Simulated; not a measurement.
Two G0W0 runs on Zr2CO2/Zr2CO2 (MXene bilayer).

The cell holds 10 atoms: 2 C, 4 Zr and 4 O. Cell: a = 3.267 Å, b = 3.267 Å, c = 45.800 Å, α = 90.0°, β = 90.0°, γ = 120.0°. Regions: layer 1 (Zr2CO2), 5 atoms (1 C, 2 Zr and 2 O); layer 2 (Zr2CO2), 5 atoms (1 C, 2 Zr and 2 O). Vacuum lies along c.

```xyz
10
Lattice="3.2673 0.0000 0.0000 -1.6336 2.8295 0.0000 0.0000 0.0000 45.8000" Properties=species:S:1:pos:R:3
C     0.0000    0.0000   19.5221
Zr    0.0000    1.8864   20.9024
Zr    1.6336    0.9432   18.1428
O     1.6336    0.9432   21.7925
O     0.0000    1.8864   17.2480
C     0.0000    1.8864   26.2778
Zr    0.0000    0.0000   27.6574
Zr    1.6336    0.9432   24.8971
O     1.6336    0.9432   28.5520
O     0.0000    0.0000   24.0154
```

The structure was relaxed with LDA. The runs that relaxed it are not among those shown.

The first (start LDA, 6×6×1 mesh, 392 empty bands, screening to 55 eV, PAW set soft_1 files; 8 threads of Arm Neoverse V2, shared host) gave, on its mesh: starting gap 0.47 eV, G0W0 gap 1.13 eV, mean of 1 + 4πα/V (set by the cell height) 3.78, 3.2 min.

The second gave: starting gap 0.47 eV, G0W0 gap 1.04 eV, mean of 1 + 4πα/V (set by the cell height) 3.79, 46 s.

Q: What was changed in the input? Choose among start, files, mesh, bands and cutoff, frequency model or another key.

Changed: empty bands from 392 to 157 and screening cutoff (eV) from 55.0 to 30. The starting gap stayed, which rules out the functional and points to the GW step. Other changes could give like numbers; this is the one that was made.

Limits: not at the basis limit; coarse mesh for a sheet; no spin-orbit coupling.

[Paths, hosts, dates, memory and timing lines, banners, echoed tables and standing remarks are left out of the program output.]

[Logs are printed without paths, hosts, clocks, repeated set-up lines and the standing remarks that a program may print on its own settings, such as how far it seeks lower states.]

[Runs of the session that timed out or met a known fault of the program may be left out.]

[Cells called generated may have been cut or substituted from an entry of the Crystallography Open Database or the Materials Project.]

[Hosts, paths, dates, database ids (printed as entryN), source tags and the programs' standing remarks are cut or masked in the printed files.]
